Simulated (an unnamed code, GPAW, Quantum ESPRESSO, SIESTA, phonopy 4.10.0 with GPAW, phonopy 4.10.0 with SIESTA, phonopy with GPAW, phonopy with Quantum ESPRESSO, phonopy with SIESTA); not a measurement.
# Ba3PbS (Pm-3m): zone-centre modes from displaced atoms, part 2 of 3

Aim: the zone-centre modes of Ba3PbS (Pm-3m) from the forces on displaced atoms, in more than one program.

Quantum ESPRESSO 7.5; DFT LDA, scalar-relativistic, plane waves, JTH PAW pseudopotentials (first level; the others are named where they enter).

So far, highest optical zone-centre mode (no LO-TO term) (cm⁻¹): step 5 (force constants by phonopy, Quantum ESPRESSO LDA (own cell)) 252.

The structure was built from a prototype and need not be the compound's stable phase.

## Step 7: Force constants by phonopy, GPAW LDA

Level of this step: DFT LDA, scalar-relativistic, plane waves, GPAW PAW setups (phonopy 4.10.0 with GPAW).

phonons.py

```python
import numpy as np
import phonopy

ph = phonopy.load('phonopy_disp.yaml', produce_fc=False, is_nac=False)
f = np.load('forces.npy')
ph.forces = f - f.mean(axis=1, keepdims=True)
ph.produce_force_constants()
ph.symmetrize_force_constants()
ph.run_qpoints([[0, 0, 0]])
print('THz', np.round(ph.qpoints.frequencies[0], 3))
ph.set_irreps([0, 0, 0], degeneracy_tolerance=0.05)
ph.show_irreps()
```

Started as:

```
$ python phonons.py
```

Log:

```text
THz [0.    0.    0.    0.103 0.103 0.103 0.383 0.383 0.383 2.321 2.321 2.321
 7.546 7.546 7.546]

-------------------------------
  Irreducible representations
-------------------------------
q-point: [0. 0. 0.]
Point group: m-3m
Point group at q-point: m-3m

Original rotation matrices:

     1         2         3         4         5         6
 --------  --------  --------  --------  --------  --------
  1  0  0  -1  0  0   0 -1  0   0  1  0  -1  0  0   1  0  0
  0  1  0   0 -1  0   1  0  0  -1  0  0   0 -1  0   0  1  0
  0  0  1   0  0 -1   0  0  1   0  0 -1   0  0  1   0  0 -1

     7         8         9        10        11        12
 --------  --------  --------  --------  --------  --------
  0  1  0   0 -1  0   1  0  0  -1  0  0   0 -1  0   0  1  0
 -1  0  0   1  0  0   0 -1  0   0  1  0  -1  0  0   1  0  0
  0  0  1   0  0 -1   0  0 -1   0  0  1   0  0 -1   0  0  1

    13        14        15        16        17        18
 --------  --------  --------  --------  --------  --------
 -1  0  0   1  0  0   0  1  0   0 -1  0   0  0  1   0  0 -1
  0  1  0   0 -1  0   1  0  0  -1  0  0   1  0  0  -1  0  0
  0  0 -1   0  0  1   0  0 -1   0  0  1   0  1  0   0 -1  0

    19        20        21        22        23        24
 --------  --------  --------  --------  --------  --------
  0  0  1   0  0 -1   0  0  1   0  0 -1   0  0  1   0  0 -1
  0 -1  0   0  1  0  -1  0  0   1  0  0   0  1  0   0 -1  0
  1  0  0  -1  0  0   0 -1  0   0  1  0  -1  0  0   1  0  0

    25        26        27        28        29        30
 --------  --------  --------  --------  --------  --------
  0  0 -1   0  0  1   0  0 -1   0  0  1   0  0 -1   0  0  1
  1  0  0  -1  0  0   0 -1  0   0  1  0  -1  0  0   1  0  0
  0 -1  0   0  1  0  -1  0  0   1  0  0   0  1  0   0 -1  0

    31        32        33        34        35        36
 --------  --------  --------  --------  --------  --------
  0  0 -1   0  0  1   0  1  0   0 -1  0   1  0  0  -1  0  0
[...]
37        38        39        40        41        42
 --------  --------  --------  --------  --------  --------
[...]
43        44        45        46        47        48
 --------  --------  --------  --------  --------  --------
[...]
Transformation matrix:

 1.000  0.000  0.000
 0.000  1.000  0.000
 0.000  0.000  1.000

Rotation matrices after transformation matrix:

     E         i        C4        S4       C4^2       sgh
 --------  --------  --------  --------  --------  --------
[...]
C4        S4       C4^2       sgh       C2        sgd
 --------  --------  --------  --------  --------  --------
[...]
C4^2       sgh       C2        sgd       C3        S6
 --------  --------  --------  --------  --------  --------
[...]
C2        sgd       C3        S6        C4        S4
 --------  --------  --------  --------  --------  --------
[...]
C3        S6        C2        sgd       C3        S6
 --------  --------  --------  --------  --------  --------
[...]
C4        S4        C3        S6        C4        S4
 --------  --------  --------  --------  --------  --------
[...]
0  1  0   0 -1  0   0  0  1   0  0 -1   0  0  1   0  0 -1
  1  0  0  -1  0  0   1  0  0  -1  0  0   0 -1  0   0  1  0

    C3        S6        C2        sgd       C3        S6
 --------  --------  --------  --------  --------  --------
  0 -1  0   0  1  0  -1  0  0   1  0  0   0 -1  0   0  1  0
  0  0  1   0  0 -1   0  0  1   0  0 -1   0  0 -1   0  0  1
 -1  0  0   1  0  0   0  1  0   0 -1  0   1  0  0  -1  0  0

    C2        sgd       C3        S6        C4        S4
 --------  --------  --------  --------  --------  --------
 -1  0  0   1  0  0   0  1  0   0 -1  0   1  0  0  -1  0  0
  0  0 -1   0  0  1   0  0 -1   0  0  1   0  0 -1   0  0  1
  0 -1  0   0  1  0  -1  0  0   1  0  0   0  1  0   0 -1  0

Character table:

  1 (  -0.000): T1u
    ( 3,   0.0) ( 3, 180.0) ( 1,   0.0) ( 1, 180.0) ( 1, 180.0) ( 1,   0.0)
    ( 1,   0.0) ( 1, 180.0) ( 1, 180.0) ( 1,   0.0) ( 1, 180.0) ( 1,   0.0)
    ( 1, 180.0) ( 1,   0.0) ( 1, 180.0) ( 1,   0.0) ( 0,   0.0) ( 0,   0.0)
    ( 1, 180.0) ( 1,   0.0) ( 0,   0.0) ( 0,   0.0) ( 1,   0.0) ( 1, 180.0)
    ( 0,   0.0) ( 0,   0.0) ( 1, 180.0) ( 1,   0.0) ( 0,   0.0) ( 0,   0.0)
    ( 1,   0.0) ( 1, 180.0) ( 0,   0.0) ( 0,   0.0) ( 1,   0.0) ( 1, 180.0)
    ( 0,   0.0) ( 0,   0.0) ( 1, 180.0) ( 1,   0.0) ( 0,   0.0) ( 0,   0.0)
    ( 1, 180.0) ( 1,   0.0) ( 0,   0.0) ( 0,   0.0) ( 1,   0.0) ( 1, 180.0)

  4 (   0.103): T2u
    ( 3,   0.0) ( 3, 180.0) ( 1, 180.0) ( 1,   0.0) ( 1, 180.0) ( 1,   0.0)
    ( 1, 180.0) ( 1,   0.0) ( 1, 180.0) ( 1,   0.0) ( 1,   0.0) ( 1, 180.0)
    ( 1, 180.0) ( 1,   0.0) ( 1,   0.0) ( 1, 180.0) ( 0,   0.0) ( 0,   0.0)
    ( 1,   0.0) ( 1, 180.0) ( 0,   0.0) ( 0,   0.0) ( 1, 180.0) ( 1,   0.0)
    ( 0,   0.0) ( 0,   0.0) ( 1,   0.0) ( 1, 180.0) ( 0,   0.0) ( 0,   0.0)
    ( 1, 180.0) ( 1,   0.0) ( 0,   0.0) ( 0,   0.0) ( 1, 180.0) ( 1,   0.0)
    ( 0,   0.0) ( 0,   0.0) ( 1,   0.0) ( 1, 180.0) ( 0,   0.0) ( 0,   0.0)
    ( 1,   0.0) ( 1, 180.0) ( 0,   0.0) ( 0,   0.0) ( 1, 180.0) ( 1,   0.0)

  7 (   0.383): T1u
[...]
10 (   2.321): T1u
[...]
13 (   7.546): T1u
    ( 3,   0.0) ( 3, 180.0) ( 1,   0.0) ( 1, 180.0) ( 1, 180.0) ( 1,   0.0)
    ( 1,   0.0) ( 1, 180.0) ( 1, 180.0) ( 1,   0.0) ( 1, 180.0) ( 1,   0.0)
    ( 1, 180.0) ( 1,   0.0) ( 1, 180.0) ( 1,   0.0) ( 0,   0.0) ( 0,   0.0)
    ( 1, 180.0) ( 1,   0.0) ( 0,   0.0) ( 0,   0.0) ( 1,   0.0) ( 1, 180.0)
    ( 0,   0.0) ( 0,   0.0) ( 1, 180.0) ( 1,   0.0) ( 0,   0.0) ( 0,   0.0)
    ( 1,   0.0) ( 1, 180.0) ( 0,   0.0) ( 0,   0.0) ( 1,   0.0) ( 1, 180.0)
    ( 0,   0.0) ( 0,   0.0) ( 1, 180.0) ( 1,   0.0) ( 0,   0.0) ( 0,   0.0)
    ( 1, 180.0) ( 1,   0.0) ( 0,   0.0) ( 0,   0.0) ( 1,   0.0) ( 1, 180.0)
```

Worked out from the results:

| Quantity | Value |
| --- | --- |
| highest optical zone-centre mode (no LO-TO term) | 251.7 cm⁻¹ |
| lowest optical zone-centre mode | 3.44 cm⁻¹ |

No LO-TO term; unit eigenvectors of the mass-weighted matrix. The modes at Γ (shares of kinetic energy by element, %):

| mode | frequency (cm⁻¹) | symmetry | Pb % | S % | Ba % |
| --- | --- | --- | --- | --- | --- |
| 1 | 0.0 | T1u | 32 | 5 | 63 |
| 2 | 0.0 | T1u | 32 | 5 | 63 |
| 3 | 0.0 | T1u | 32 | 5 | 63 |
| 4 | 3.4 | T2u | 0 | 0 | 100 |
| 5 | 3.4 | T2u | 0 | 0 | 100 |
| 6 | 3.4 | T2u | 0 | 0 | 100 |
| 7 | 12.8 | T1u | 64 | 0 | 36 |
| 8 | 12.8 | T1u | 64 | 0 | 36 |
| 9 | 12.8 | T1u | 64 | 0 | 36 |
| 10 | 77.4 | T1u | 4 | 16 | 79 |
| 11 | 77.4 | T1u | 4 | 16 | 79 |
| 12 | 77.4 | T1u | 4 | 16 | 79 |
| 13 | 251.7 | T1u | 0 | 79 | 21 |
| 14 | 251.7 | T1u | 0 | 79 | 21 |
| 15 | 251.7 | T1u | 0 | 79 | 21 |

The highest optical mode goes from 252.3 cm⁻¹ in the first level to 251.7 cm⁻¹ in the same cell.

## Step 8: Side by side: Quantum ESPRESSO LDA JTH PAW 40 (own cell) and GPAW LDA 500

Both runs label their modes, so like is set beside like.

Worked out from the results:

- root-mean-square difference: 1.72 cm⁻¹
- largest difference: 3.01 cm⁻¹

Optical modes, paired by symmetry label. Frequencies side by side, by row:

| q (reciprocal lattice) | mode | Quantum ESPRESSO LDA JTH PAW 40 (own cell) (cm⁻¹) | GPAW LDA 500 (cm⁻¹) |
| --- | --- | --- | --- |
| 0 0 0 | 4 | 6.45 | 3.44 |
| 0 0 0 | 5 | 6.45 | 3.44 |
| 0 0 0 | 6 | 6.45 | 3.44 |
| 0 0 0 | 7 | 14.12 | 12.77 |
| 0 0 0 | 8 | 14.12 | 12.77 |
| 0 0 0 | 9 | 14.12 | 12.77 |
| 0 0 0 | 10 | 76.69 | 77.43 |
| 0 0 0 | 11 | 76.69 | 77.43 |
| 0 0 0 | 12 | 76.69 | 77.43 |
| 0 0 0 | 13 | 252.3 | 251.7 |
| 0 0 0 | 14 | 252.3 | 251.7 |
| 0 0 0 | 15 | 252.3 | 251.7 |

The largest difference on the solved modes is 3.0 cm⁻¹, 1.2 % of the first level's highest frequency, on a mode that goes from 6 to 3 cm⁻¹.

## Step 9: The level's own cell, SIESTA LDA TZP

A level has its own equilibrium cell, which is sought here; levels that aren't relaxed below take the first one's cell. Strictly confined atomic orbitals (TZP) keep the basis small; forces then carry an error of the basis and a ripple from the real-space grid.

This step: DFT LDA, numerical atomic orbitals (TZP), PseudoDojo norm-conserving pseudopotentials converted to PSML (SIESTA 5.4.2).

relax.py

```python
import os
import numpy as np
from ase.io import read, write
from ase.units import Rydberg
from ase.calculators.siesta import Siesta
from ase.calculators.siesta.parameters import Species
from ase.constraints import FixSymmetry
from ase.optimize import BFGS
from ase.filters import FrechetCellFilter

def calculator(label):
    return Siesta(label='siesta', directory=label, command='mpirun -n 4 siesta < PREFIX.fdf > PREFIX.out', xc='PW92', basis_set='TZP',
                  energy_shift=0.002 * Rydberg, mesh_cutoff=800 * Rydberg, spin='non-polarized', pseudo_path=os.path.abspath('pseudo'), symlink_pseudos=True,
                  species=[Species(symbol=e, basis_set='TZP', pseudopotential=e + '.psml') for e in ['Pb', 'S', 'Ba']],
                  fdf_arguments={'kgrid.MonkhorstPack': ['6 0 0 0.0', '0 6 0 0.0', '0 0 6 0.0'], 'SCF.DM.Tolerance': 1e-6, 'MaxSCFIterations': 200, 'SCF.MustConverge': True,
                                 'ElectronicTemperature': '0.1 eV', 'SCF.Mixer.Weight': 0.2, 'SCF.Mixer.History': 8, 'Diag.ParallelOverK': True,
                                 'Grid.CellSampling': ['0.5 0.5 0.0', '0.5 0.0 0.5', '0.0 0.5 0.5']})

atoms = read('POSCAR')
atoms.set_constraint(FixSymmetry(atoms, symprec=1e-3))
atoms.calc = calculator('relax')
opt = BFGS(FrechetCellFilter(atoms), trajectory='relax.traj')
if not opt.run(fmax=0.002, steps=80):
    raise RuntimeError('relaxation not converged')
print('cell', atoms.cell.cellpar().round(4), 'volume per atom', round(atoms.get_volume() / len(atoms), 4))
```

POSCAR

```
Pb S  Ba
 1.0000000000000000
     5.8870508000000008    0.0000000000000000    0.0000000000000000
     0.0000000000000000    5.8870508000000008    0.0000000000000000
     0.0000000000000000    0.0000000000000000    5.8870508000000008
 Pb  S   Ba 
   1   1   3
Direct
  0.0000000000000000  0.0000000000000000  0.0000000000000000
  0.5000000000000000  0.5000000000000000  0.5000000000000000
  0.5000000000000000  0.5000000000000000  0.0000000000000000
  0.5000000000000000  0.0000000000000000  0.5000000000000000
  0.0000000000000000  0.5000000000000000  0.5000000000000000
```

Started as:

```
$ python relax.py
```

Log:

```text
[clock times left out]
Step          Energy          fmax
BFGS:    0    -4512.909503        1.077542
BFGS:    1    -4512.957286        0.994389
BFGS:    2    -4513.241741        0.056335
BFGS:    3    -4513.242691        0.003282
BFGS:    4    -4513.242693        0.000017
cell [ 6.1411  6.1411  6.1411 90.     90.     90.    ] volume per atom 46.3193
```

The steps of the relaxation:

| step | energy less that of the first step (eV) | volume (Å³) |
| --- | --- | --- |
| 1 | 0.0000 | 204.03 |
| 2 | -0.0478 | 205.92 |
| 3 | -0.3322 | 229.97 |
| 4 | -0.3332 | 231.50 |
| 5 | -0.3332 | 231.60 |

| conventional cell, symmetrised | before | after | change |
| --- | --- | --- | --- |
| a (Å) | 5.887 | 6.141 | +4.3 % |
| b (Å) | 5.887 | 6.141 | +4.3 % |
| c (Å) | 5.887 | 6.141 | +4.3 % |
| volume (Å³/atom) | 40.81 | 46.32 | +13.5 % |

The relaxed structure:

```cif
data_structure
_symmetry_space_group_name_H-M 'P 1'
_symmetry_Int_Tables_number 1
_cell_length_a 6.1411
_cell_length_b 6.1411
_cell_length_c 6.1411
_cell_angle_alpha 90.000
_cell_angle_beta 90.000
_cell_angle_gamma 90.000
_cell_volume 231.60
loop_
_atom_site_label
_atom_site_type_symbol
_atom_site_fract_x
_atom_site_fract_y
_atom_site_fract_z
_atom_site_occupancy
Pb1 Pb 0.00000 0.00000 0.00000 1
S2 S 0.50000 0.50000 0.50000 1
Ba3 Ba 0.50000 0.50000 0.00000 1
Ba4 Ba 0.50000 0.00000 0.50000 1
Ba5 Ba 0.00000 0.50000 0.50000 1
```

Worked out from the results:

- volume per atom: 46.32 Å³

Its volume is 13.5 % above that of the first level, more than one functional should allow: the basis or the potentials of one of the two are at fault.

## Step 10: Displaced cells, SIESTA LDA TZP (own cell)

forces.py

```python
import os
import numpy as np
from ase.io import read, write
from ase.units import Rydberg
from ase.calculators.siesta import Siesta
from ase.calculators.siesta.parameters import Species
from glob import glob

def calculator(label):
    return Siesta(label='siesta', directory=label, command='mpirun -n 4 siesta < PREFIX.fdf > PREFIX.out', xc='PW92', basis_set='TZP',
                  energy_shift=0.002 * Rydberg, mesh_cutoff=800 * Rydberg, spin='non-polarized', pseudo_path=os.path.abspath('pseudo'), symlink_pseudos=True,
                  species=[Species(symbol=e, basis_set='TZP', pseudopotential=e + '.psml') for e in ['Pb', 'S', 'Ba']],
                  fdf_arguments={'kgrid.MonkhorstPack': ['6 0 0 0.0', '0 6 0 0.0', '0 0 6 0.0'], 'SCF.DM.Tolerance': 1e-6, 'MaxSCFIterations': 200, 'SCF.MustConverge': True,
                                 'ElectronicTemperature': '0.1 eV', 'SCF.Mixer.Weight': 0.2, 'SCF.Mixer.History': 8, 'Diag.ParallelOverK': True,
                                 'Grid.CellSampling': ['0.5 0.5 0.0', '0.5 0.0 0.5', '0.0 0.5 0.5']})

forces = []
for name in sorted(glob('POSCAR-*')):
    atoms = read(name, format='vasp')
    atoms.calc = calculator(name.replace('POSCAR', 'disp'))
    forces.append(atoms.get_forces())
    print(name, 'energy', round(atoms.get_potential_energy(), 6), 'eV  largest force', round(float(abs(forces[-1]).max()), 5), 'eV/A', flush=True)
np.save('forces.npy', np.array(forces))
```

POSCAR

```
Pb S  Ba
 1.0000000000000000
     6.1410672999999978    0.0000000000000000    0.0000000000000000
     0.0000000000000000    6.1410672999999978    0.0000000000000000
     0.0000000000000000    0.0000000000000000    6.1410672999999978
 Pb  S   Ba 
   1   1   3
Direct
  0.0000000000000000  0.0000000000000000  0.0000000000000000
  0.5000000000000000  0.5000000000000000  0.5000000000000000
  0.5000000000000000  0.5000000000000000  0.0000000000000000
  0.5000000000000000  0.0000000000000000  0.5000000000000000
  0.0000000000000000  0.5000000000000000  0.5000000000000000
```

displace.py

```python
import phonopy
from phonopy.interface.calculator import read_crystal_structure, write_supercells_with_displacements

cell, info = read_crystal_structure('POSCAR', interface_mode='vasp')
ph = phonopy.Phonopy(cell, supercell_matrix=[1, 1, 1], primitive_matrix='P')
ph.generate_displacements(distance=0.02)
write_supercells_with_displacements('vasp', ph.supercell, ph.supercells_with_displacements)
ph.save('phonopy_disp.yaml')
print(len(ph.supercells_with_displacements), 'displaced supercells of', len(ph.supercell), 'atoms')
```

Started as:

```
$ python displace.py
$ python forces.py
```

Log:

```text
POSCAR-001 energy -4513.220173 eV  largest force 0.03419 eV/A
POSCAR-002 energy -4513.219057 eV  largest force 0.1455 eV/A
POSCAR-003 energy -4513.219362 eV  largest force 0.13867 eV/A
```

Numbers from this step:

```
net force left over, by displaced cell : 1.90e-4, 3.00e-5, 1.00e-5 eV/Å
```

The largest force components lie between 0.034 and 0.15 eV/Å.

## Step 11: Force constants by phonopy, SIESTA LDA TZP (own cell)

phonons.py is that of step 7.

Started as:

```
$ python phonons.py
```

Log:

```text
THz [-0.    -0.     0.     1.558  1.558  1.558  1.693  1.693  1.693  2.989
  2.989  2.989  8.168  8.168  8.168]

-------------------------------
  Irreducible representations
-------------------------------
q-point: [0. 0. 0.]
Point group: m-3m
Point group at q-point: m-3m

Original rotation matrices:

     1         2         3         4         5         6
 --------  --------  --------  --------  --------  --------
  1  0  0  -1  0  0   0 -1  0   0  1  0  -1  0  0   1  0  0
  0  1  0   0 -1  0   1  0  0  -1  0  0   0 -1  0   0  1  0
  0  0  1   0  0 -1   0  0  1   0  0 -1   0  0  1   0  0 -1

     7         8         9        10        11        12
 --------  --------  --------  --------  --------  --------
[...]
13        14        15        16        17        18
 --------  --------  --------  --------  --------  --------
[...]
37        38        39        40        41        42
[...]
43        44        45        46        47        48
[...]
Transformation matrix:

 1.000  0.000  0.000
 0.000  1.000  0.000
[...]
C2        sgd       C3        S6        C4        S4
[...]
C3        S6        C2        sgd       C3        S6
[...]
C4        S4        C3        S6        C4        S4
[...]
C3        S6        C2        sgd       C3        S6
 --------  --------  --------  --------  --------  --------
[...]
C2        sgd       C3        S6        C4        S4
 --------  --------  --------  --------  --------  --------
[...]
0  0 -1   0  0  1   0  0 -1   0  0  1   0  0 -1   0  0  1
  0 -1  0   0  1  0  -1  0  0   1  0  0   0  1  0   0 -1  0

Character table:

  1 (  -0.000): T1u
    ( 3,   0.0) ( 3, 180.0) ( 1,   0.0) ( 1, 180.0) ( 1, 180.0) ( 1,   0.0)
    ( 1,   0.0) ( 1, 180.0) ( 1, 180.0) ( 1,   0.0) ( 1, 180.0) ( 1,   0.0)
    ( 1, 180.0) ( 1,   0.0) ( 1, 180.0) ( 1,   0.0) ( 0,   0.0) ( 0,   0.0)
[...]
4 (   1.558): T2u
[...]
7 (   1.693): T1u
[...]
10 (   2.989): T1u
[...]
13 (   8.168): T1u
[...]
( 0,   0.0) ( 0,   0.0) ( 1, 180.0) ( 1,   0.0) ( 0,   0.0) ( 0,   0.0)
    ( 1, 180.0) ( 1,   0.0) ( 0,   0.0) ( 0,   0.0) ( 1,   0.0) ( 1, 180.0)
```

Worked out from the results:

```
highest optical zone-centre mode (no LO-TO term) : 272.5 cm⁻¹
lowest optical zone-centre mode                  : 51.98 cm⁻¹
```

[end of part 2 of 3]

[Host names and launcher messages were left out of these logs when they were recorded.]

[Logs are printed without paths, hosts, clocks, repeated set-up lines and the standing remarks that a program may print on its own settings, such as how far it seeks lower states.]

[Hosts, paths, dates, database ids (printed as entryN), source tags and the programs' standing remarks are cut or masked in the printed files.]
